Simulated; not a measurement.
# C(111) slab, H on the bottom face (63 atoms): cheaper and dearer calculations compared, part 2 of 2

Aim: see how far forces and energy of C(111) slab, H on the bottom face (63 atoms) move when the settings change, and what each change costs. A setting counts as converged where the r.m.s. difference of forces stays under 1 % of the r.m.s. force.

Kohn-Sham DFT, PBE+D3(BJ), PAW (set soft_2), plane waves.

The cell: 54 C and 9 H. The main run has no spin polarisation.

So far. Step 7 (Γ point alone): Forces differ from the reference by 149 meV/Å r.m.s., 9.3 % of their size, far over a tolerance of 1 %; the energy by +126 meV/atom. The setting is coarser than the default on purpose. Step 8 (Functional BLYP+D3(BJ)): Forces differ from the reference by 94 meV/Å r.m.s., 5.9 % of their size.

## (10) The reference in detail (continued)

Electrostatic potential energy in the ca plane at fractional y = 0.001, with atoms of C and H within 0.2 Å of it. With pseudopotentials it is smooth inside the atoms' cores, unlike the true potential.

Ten even steps from '0' (-44 eV) to '9' (8 eV), each cell a mean:
```
99999999999998654016888889871048999999999999
99999999999999988667888788886689999999999999
99999999999999998877887668877899999999999999
99999999999999998877887778887899999999999999
99999999999999876337888888884369999999999999
99999999999998412005888899860028999999999999
99999999999998644016888889872038999999999999
99999999999999888667888788887689999999999999
99999999999999998877887668877899999999999999
99999999999999998877887778877899999999999999
99999999999999876347888888885369999999999999
99999999999998413005898889860028999999999999
99999999999999654016888889872038999999999999
99999999999999988667888788886689999999999999
99999999999999999877887668877899999999999999
99999999999999998877887778877899999999999999
99999999999999876347888888874369999999999999
99999999999998312005899899860028999999999999
```
Columns run along c (17.7 Å; values clipped at the 3rd and 97th percentile), rows up along a (7.6 Å). Atoms in or near the plane, at fractional coordinates: C at (0.40, 0.33), C at (0.66, 0.33), C at (0.40, 0.67), C at (0.66, 0.67), C at (0.40, 0.00), C at (0.66, 0.00), H at (0.34, 0.34), H at (0.34, 0.66), H at (0.34, 0.00).

Mean intrinsic-atomic-orbital charges: C -0.03, H +0.16 e. Charges this small depend on the projection, at times even in sign. By these charges the region 'hydrogen' has given 1.4 e to 'slab'; where the regions aren't neutral units, this includes their ionic charge. Within 0.4 eV of the Fermi level the largest share is C p (87 % of the projected weight). The potential slopes across the vacuum by 0.33 eV/Å: the slab bears a dipole, and with periodic images along the normal there is no flat vacuum level to read.

## (11) Distances and neighbours

These statistics describe the geometry on which the runs were made.

Normalised to the volume that the atoms fill. g(r), total and by pair (bins of 0.1 Å):

| r (Å) | total | C-C | C-H | H-H |
| --- | --- | --- | --- | --- |
| 0.95 | 0.00 | 0.00 | 0.00 | 0.00 |
| 1.05 | 0.83 | 0.00 | 3.38 | 0.00 |
| 1.15 | 0.37 | 0.00 | 1.49 | 0.00 |
| 1.25 | 0.00 | 0.00 | 0.00 | 0.00 |
| 1.35 | 0.00 | 0.00 | 0.00 | 0.00 |
| 1.45 | 0.43 | 0.58 | 0.00 | 0.00 |
| 1.55 | 5.82 | 7.92 | 0.00 | 0.00 |
| 1.65 | 0.17 | 0.24 | 0.00 | 0.00 |
| 1.75 | 0.00 | 0.00 | 0.00 | 0.00 |
| 1.85 | 0.00 | 0.00 | 0.00 | 0.00 |
| 1.95 | 0.00 | 0.00 | 0.00 | 0.00 |
| 2.05 | 0.04 | 0.00 | 0.15 | 0.00 |
| 2.15 | 0.80 | 0.00 | 3.27 | 0.00 |
| 2.25 | 0.06 | 0.00 | 0.26 | 0.00 |
| 2.35 | 0.00 | 0.00 | 0.00 | 0.00 |
| 2.45 | 1.54 | 1.79 | 0.00 | 11.20 |
| 2.55 | 5.64 | 7.13 | 0.00 | 19.90 |
| 2.65 | 0.15 | 0.00 | 0.53 | 1.06 |
| 2.75 | 0.88 | 0.00 | 3.60 | 0.00 |
| 2.85 | 0.21 | 0.15 | 0.40 | 0.00 |
| 2.95 | 3.86 | 5.25 | 0.00 | 0.00 |
| 3.05 | 0.32 | 0.44 | 0.00 | 0.00 |
| 3.15 | 0.00 | 0.00 | 0.00 | 0.00 |
| 3.25 | 0.14 | 0.00 | 0.59 | 0.00 |
| 3.35 | 0.23 | 0.00 | 0.96 | 0.00 |
| 3.45 | 0.35 | 0.05 | 1.27 | 0.00 |
| 3.55 | 1.14 | 1.51 | 0.15 | 0.00 |
| 3.65 | 0.17 | 0.22 | 0.00 | 0.00 |
| 3.75 | 0.00 | 0.00 | 0.00 | 0.00 |
| 3.85 | 1.77 | 2.33 | 0.25 | 0.00 |
| 3.95 | 0.98 | 1.05 | 0.86 | 0.00 |
| 4.05 | 0.01 | 0.00 | 0.04 | 0.00 |
| 4.15 | 0.41 | 0.00 | 1.68 | 0.00 |
| 4.25 | 0.25 | 0.03 | 0.91 | 0.00 |
| 4.35 | 3.26 | 4.13 | 0.27 | 7.98 |
| 4.45 | 0.71 | 0.59 | 0.92 | 2.70 |
| 4.55 | 0.38 | 0.26 | 0.77 | 0.00 |
| 4.65 | 1.77 | 2.18 | 0.70 | 0.00 |
| 4.75 | 0.04 | 0.03 | 0.08 | 0.00 |
| 4.85 | 0.00 | 0.00 | 0.00 | 0.00 |
| 4.95 | 0.37 | 0.09 | 1.13 | 1.23 |
| 5.05 | 1.43 | 1.67 | 0.35 | 5.95 |
| 5.15 | 0.27 | 0.02 | 0.97 | 0.86 |
| 5.25 | 1.83 | 2.26 | 0.71 | 0.00 |

Bonds by pair of elements; cutoffs follow the first minimum of g(r), held within bounds set by covalent radii, and pairs that aren't listed don't count as bonded:

| pair A-B | cutoff (Å) | bonds | mean length (Å) | spread (Å) | shortest (Å) | B about A | A about B |
| --- | --- | --- | --- | --- | --- | --- | --- |
| C-C | 1.85 | 99 | 1.54 | 0.027 | 1.48 | 3.67 | 3.67 |
| C-H | 1.34 | 9 | 1.08 | 0.034 | 1.02 | 0.167 | 1 |

How many atoms have how many bonded neighbours:

| element | mean | 1 | 3 | 4 |
| --- | --- | --- | --- | --- |
| C | 3.83 | 0 | 9 | 45 |
| H | 1 | 9 | 0 | 0 |

First main peaks of g(r), for some of the pairs, lie near 1.54 Å (C-C), 1.08 Å (C-H) and 2.52 Å (H-H). By these cutoffs 83 % of C atoms have 4 and all H atoms have 1 bonded neighbour.

The surroundings of C23, which has 3 bonded neighbours where the commonest count for C is 4, nearest first, numbered as they follow in the input and with coordinates relative to it.

| atom | x | y | z | distance (Å) | bonds | intrinsic-atomic-orbital charge (e) | Fx | Fy | Fz (eV/Å) |
| --- | --- | --- | --- | --- | --- | --- | --- | --- | --- |
| C23 | 0.00 | 0.00 | 0.00 | 0.00 | 3 | -0.03 | 0.76 | -0.80 | -4.36 |
| C12 | -1.21 | 0.73 | -0.52 | 1.50 | 4 | -0.02 | -1.37 | -0.13 | 4.49 |
| C30 | 1.31 | 0.65 | -0.54 | 1.56 | 4 | -0.02 | -0.75 | 2.08 | 4.90 |
| C24 | 0.02 | -1.47 | -0.53 | 1.56 | 4 | -0.02 | -0.37 | 0.03 | 4.72 |
| C11 | -1.23 | 2.16 | 0.00 | 2.49 | 3 | -0.03 | -0.21 | 0.56 | -4.29 |
| C9 | -1.23 | 0.75 | -2.07 | 2.52 | 4 | 0.02 | -0.31 | -0.93 | -0.62 |
| C29 | 1.29 | 2.16 | -0.01 | 2.52 | 3 | -0.02 | 0.10 | -0.73 | -3.61 |
| C35 | -1.25 | -2.19 | -0.03 | 2.52 | 3 | 0.01 | 0.31 | 0.51 | -4.32 |
| C27 | 1.24 | 0.72 | -2.08 | 2.53 | 4 | 0.02 | 1.76 | -0.82 | 0.17 |
| C53 | -2.53 | -0.02 | 0.02 | 2.53 | 3 | -0.05 | 0.84 | -0.01 | -3.96 |
| C5 | 1.28 | -2.19 | 0.00 | 2.54 | 3 | -0.04 | -0.05 | 0.31 | -4.01 |
| C21 | 0.05 | -1.48 | -2.09 | 2.56 | 4 | 0.03 | -0.78 | -0.31 | 0.21 |
| C41 | 2.57 | 0.01 | 0.02 | 2.57 | 3 | -0.04 | -0.80 | -0.62 | -3.93 |

The column of bonds counts only the pairs C-C within 1.85 Å, C-H within 1.34 Å; other neighbours, such as metal atoms beside each other in a compound, aren't counted, and periodic images can show an atom twice.

## (12) Summary of results

```yaml
free_energy_per_atom: -217.0508 eV/atom
r_m_s_force_component: 1.609 eV/Å
wall_time_of_the_7_dft_runs: 4.1 min
```

What this shows: Tightening the reference moves its forces by 9.0e-4 % with the preset high at the same cutoff, within the tolerance. No finished run tests a higher cutoff or a denser k-mesh on its own, so convergence there is open, and in a cell without a clear gap sampling can be the largest error. Of the other numerical variants, Γ point alone (9.3 %) lies over 1 %. Among the changes of functional, dispersion, potentials or spin set against this reference, functional BLYP+D3(BJ) moves the forces most, by 94 meV/Å r.m.s. (5.9 %).

12 levels are partly filled, by over 2 % (on the run's k-points): no clear gap opens at this level. Levels of broken or missing bonds inside a gap of the host would look the same. By these cutoffs 83 % of C atoms have 4 and all H atoms have 1 bonded neighbour.

**Limits.** The geometry was built by rule, was displaced at random and isn't relaxed at this level: its force components are 1.6 eV/Å r.m.s. The slab bears a dipole and has periodic images along its normal, so a spurious field crosses the vacuum.

Measured cost of this study's runs, whether or not they are used above (HC6, 63 atoms), all on 4 threads of Arm Neoverse V2, shared host:

| run | level | k-mesh | cutoff | runs | wall time |
| --- | --- | --- | --- | --- | --- |
| SCF and DOS | PBE+D3(BJ) | 2×2×1 | 420 eV | 2 | 31 to 32 s each |
| SCF and DOS | PBE | 2×2×1 | 420 eV | 1 | 31 s |
| SCF and DOS | revPBE+D3(BJ) | 2×2×1 | 420 eV | 1 | 31 s |
| SCF and DOS | PBE+D3(BJ) | 2×2×1 | 820 eV | 1 | 80 s |
| SCF and DOS (altered settings) | PBE+D3(BJ) | 1×1×1 | 420 eV | 1 | 11 s |
| SCF and DOS | BLYP+D3(BJ) | 2×2×1 | 420 eV | 1 | 33 s |

[Logs are printed without paths, hosts, clocks, repeated set-up lines and the standing remarks that a program may print on its own settings, such as how far it seeks lower states.]

[Hosts, paths, dates, database ids (printed as entryN), source tags and the programs' standing remarks are cut or masked in the printed files.]
